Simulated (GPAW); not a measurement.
**A GW run on MoS2 (2H monolayer) in GPAW, with inputs changed**

What do changed inputs do to GW on MoS2 (2H monolayer)?

Main program and level: GPAW 26.7.0; PBE and many-body steps on it, plane waves.

**1. The starting structure**

The cell holds 3 atoms: 1 Mo and 2 S. Its edges and angles: a = 3.183 Å, b = 3.183 Å, c = 14.400 Å, α = 90.0°, β = 90.0°, γ = 120.0°. Vacuum lies along c.

Coordinates:

```
Mo S
1.0
     3.18258    0.00000    0.00000
    -1.59129    2.75620    0.00000
     0.00000    0.00000   14.40000
Mo S
1 2
Cartesian
  0.0000 1.8375 7.2000
  1.5913 0.9187 8.7634
  1.5913 0.9187 5.6366
```

The structure was relaxed with PBE. The runs that relaxed it are not among those shown.

**2. Base**

This step: GPAW 26.7.0; G0W0 on PBE, plane waves, PAW.

G0W0 replaces the xc potential by the self-energy, built once from these orbitals. Only a window of levels is corrected, while the sums run over the empty bands that the input names.

File run.py:

```python
import json
import numpy as np
from gpaw.mpi import world
from gpaw.response.g0w0 import G0W0

gw = G0W0('full.gpw',
    filename='gw',
    kpts=[0, 9],
    bands=(11, 15),
    ecut=30,
    nbands=47,
    truncation='2D',
    integrate_gamma='sphere',
    q0_correction=True,
    frequencies={'type': 'nonlinear', 'domega0': 0.15, 'omega2': 15.0},
    eta=0.1,
    nblocksmax=True)
gw.calculate()
res = {mode: {k: v for k, v in r.items() if k != 'sigma_eskwn'}
       for mode, r in gw.all_results.items()}

if world.rank == 0:
    with open('result.json', 'w') as f:
        json.dump(res, f, default=lambda x: x.tolist())
```

Command:

```bash
> mpirun -n 16 gpaw python run.py
```

Numbers of over 12 decimals in the logs are rounded to 6 here.

Output:

```text
Using integrator: PointIntegrator
NonLinearFrequencyDescriptor(from 0.000 to 86.196 eV, 171 points)
Nonperiodic BCs:  [False False  True]
Using integrator: PointIntegrator
NonLinearFrequencyDescriptor(from 0.000 to 86.196 eV, 171 points)
Nonperiodic BCs:  [False False  True]
Applying analytical 2D correction to W:
    Evaluating Gamma point contribution to W on a 15x15x1 grid
  ___  _ _ _
 |   || | | |
 | | || | | |
 |__ ||_____|
 |___|

BZ k-points: Symmetries present (total): 12

  [... matrices ...]
144 k-points: 12 x 12 x 1 Monkhorst-Pack grid + [1/24,1/24,0.000000]
19 k-points in the irreducible part of the Brillouin zone
       k-points in crystal coordinates                weights
   0:    -0.00000000   -0.00000000    0.00000000          1/144
   1:     0.08333333   -0.00000000    0.00000000          6/144
   2:     0.16666667   -0.08333333    0.00000000          6/144
   3:     0.16666667   -0.00000000    0.00000000          6/144
   4:     0.25000000   -0.08333333    0.00000000         12/144
   5:     0.25000000   -0.00000000    0.00000000          6/144
   6:     0.33333333   -0.16666667    0.00000000          6/144
   7:     0.33333333   -0.08333333    0.00000000         12/144
   8:     0.33333333   -0.00000000    0.00000000          6/144
   9:     0.33333333    0.33333333    0.00000000          2/144
          ...
  18:     0.50000000    0.50000000    0.00000000          3/144

Distributing spins, k-points and bands (1 x 2 x 4) over 4 processes
Number of blocks: 4

Quasi particle states:
k-points (IBZ indices): [0, 9]
Band range: (11, 15)
  [... matrices ...]
Computational parameters:
Plane wave cut-off: 30 eV
Number of bands: 47
Coulomb cutoff: 2D
Broadening: 0.1 eV

fxc modes: GW
Kernel: RPA
Using full-frequency real axis integration
Summing all q:

Calculating screened Coulomb potential
2D Coulomb truncation
NonLinearFrequencyDescriptor(from 0.000 to 86.196 eV, 171 points)
Removing empty qpoint cache files...

Calculating chi0 body with:
    Ground state adapter containing:
    Number of spins: 1
    Number of kpoints: 144
    Number of irreducible kpoints: 19
    Number of completely occupied states: 13
    Number of partially occupied states: 13
    Occupied states memory: 3.65625 M / cpu

    Linear response parametrization:
    q_c: [-2.0816681711721685e-17, -2.0816681711721685e-17, 0.0]
    Number of frequency points: 171
    Planewave cutoff: 30.0
    Number of bands: 47
    Number of planewaves: 55
    Broadening (eta): 0.1
    comm.size: 16
    kncomm.size: 4
    blockcomm.size: 4

    Memory estimate of potentially large arrays:
        chi0_wGG: 1.973248 M / cpu
Integrating chi0 body.

Symmetries of q_c:
    Direct symmetries (Uq -> q): 12
    Indirect symmetries (TUq -> q): 12
In total 24 allowed symmetries.

  [... matrices ...]
19 groups of equivalent kpoints. 86.805556% reduction.

Integral kind: spectral function
Integrating chi0 head and wings.

Symmetries of q_c:
    Direct symmetries (Uq -> q): 12
    Indirect symmetries (TUq -> q): 12
In total 24 allowed symmetries.

  [... matrices ...]
19 groups of equivalent kpoints. 86.805556% reduction.

Integral kind: spectral function wings

Calculating chi0 body with:
    Ground state adapter containing:
    Number of spins: 1
    Number of kpoints: 144
    Number of irreducible kpoints: 19
    Number of completely occupied states: 13
    Number of partially occupied states: 13
[... the further q-points ...]

Results:
f:      Occupation numbers
eps:     KS-eigenvalues [eV]
vxc:     KS vxc [eV]
exx:     Exact exchange [eV]
sigma:   Self-energies [eV]
dsigma:  Self-energy derivatives
Z:       Renormalization factors
qp:      QP-energies [eV]

k-point 0 (0): (-0.000, -0.000, 0.000)                GW
band       f     eps     vxc     exx   sigma  dsigma       Z      qp
                                                                   GW
  11   1.000  -1.715 -18.574 -20.161   2.371  -0.361   0.735  -1.138
  12   1.000  -0.245 -17.711 -18.645   1.717  -0.358   0.736   0.331
  13   0.000   2.515 -18.499 -13.738  -2.576  -0.355   0.738   4.127
  14   0.000   2.515 -18.499 -13.738  -2.576  -0.355   0.738   4.127

k-point 1 (9): (0.333, 0.333, 0.000)                GW
band       f     eps     vxc     exx   sigma  dsigma       Z      qp
                                                                   GW
  11   1.000  -2.366 -16.842 -19.843   3.304  -0.431   0.699  -2.154
  12   1.000  -0.256 -18.930 -19.220   1.319  -0.356   0.738   0.503
  13   0.000   1.410 -20.597 -16.286  -1.964  -0.361   0.734   3.134
  14   0.000   2.809 -17.958 -12.765  -3.014  -0.360   0.735   4.411
```

It took 44 s on 16 MPI ranks of Arm Neoverse V2, shared host; peak memory 4.5 GiB.

Numbers from this step:

| Quantity | Value |
| --- | --- |
| G0W0 gap on the points computed | 2.630 eV |
| least direct G0W0 gap on the computed points | 2.630 eV |
| Z at the valence top | 0.7376 |
| Z at the conduction bottom | 0.7345 |
| starting gap on the mesh | 1.655 eV |
| k of the valence top | 0.3333, 0.3333, 0 |
| k of the conduction bottom | 0.3333, 0.3333, 0 |

The gap on the mesh goes from 1.65 eV to 2.63 eV, a correction of +0.98 eV.

**3. Point outside the list**

Changes to run.py since step 2:

```diff
@@ -7,6 +7,6 @@
     filename='gw',
-    kpts=[0, 9],
+    kpts=[24],
     bands=(11, 15),
-    ecut=30,
-    nbands=47,
+    ecut=40,
+    nbands=72,
     truncation='2D',
```

Command:

```bash
> mpirun -n 16 gpaw python run.py
```

Output:

```text
Using integrator: PointIntegrator
NonLinearFrequencyDescriptor(from 0.000 to 97.423 eV, 177 points)
Nonperiodic BCs:  [False False  True]
Using integrator: PointIntegrator
NonLinearFrequencyDescriptor(from 0.000 to 97.423 eV, 177 points)
Nonperiodic BCs:  [False False  True]
Applying analytical 2D correction to W:
    Evaluating Gamma point contribution to W on a 15x15x1 grid
  ___  _ _ _
 |   || | | |
 | | || | | |
 |__ ||_____|
 |___|

--- the script ended with ---
IndexError: index 24 is out of bounds for axis 0 with size 19
```

Run time: 13 s. Hardware: 16 MPI ranks; peak memory 2.7 GiB.

The run stopped with an error after 13 s.

The program's words: IndexError: index 24 is out of bounds for axis 0 with size 19

The fault put into this input: point outside the list.

**4. Side by side**

Times are wall times on 16 MPI ranks of Arm Neoverse V2, shared host, good to a factor of about two.

```
 run     mesh  bands  screening cutoff (eV)  DFT gap (eV)  gap on the mesh (eV)  direct (eV)  time
base  12×12×1     47                     30         1.655                 2.630        2.630  44 s
```

**5. Summary of results**

| Item | Value |
| --- | --- |
| base | 2.630 eV |
| known limits | not at the basis limit; no spin-orbit coupling |

**Reading.** Bands and cutoff are finite, so the gap is not at the basis limit. The miss can reach some tenths of an eV and take either sign; the mesh is an error of its own. These stock PAW sets were not made for GW. In the G0W0 run levels were corrected at 2 k points alone, so a gap called «on the mesh» is the least over those, and an edge elsewhere would be missed. Mesh or cutoff lie under what a gap needs, so these runs test behaviour and cost; their gaps are not to be quoted. The many-body steps are scalar-relativistic: spin-orbit coupling is not in them.

[Paths, hosts, dates, memory and timing lines, banners, echoed tables and standing remarks are left out of the program output.]

[Logs are printed without paths, hosts, clocks, repeated set-up lines and the standing remarks that a program may print on its own settings, such as how far it seeks lower states.]

[Runs of the session that timed out or met a known fault of the program may be left out.]

[Hosts, paths, dates, database ids (printed as entryN), source tags and the programs' standing remarks are cut or masked in the printed files.]
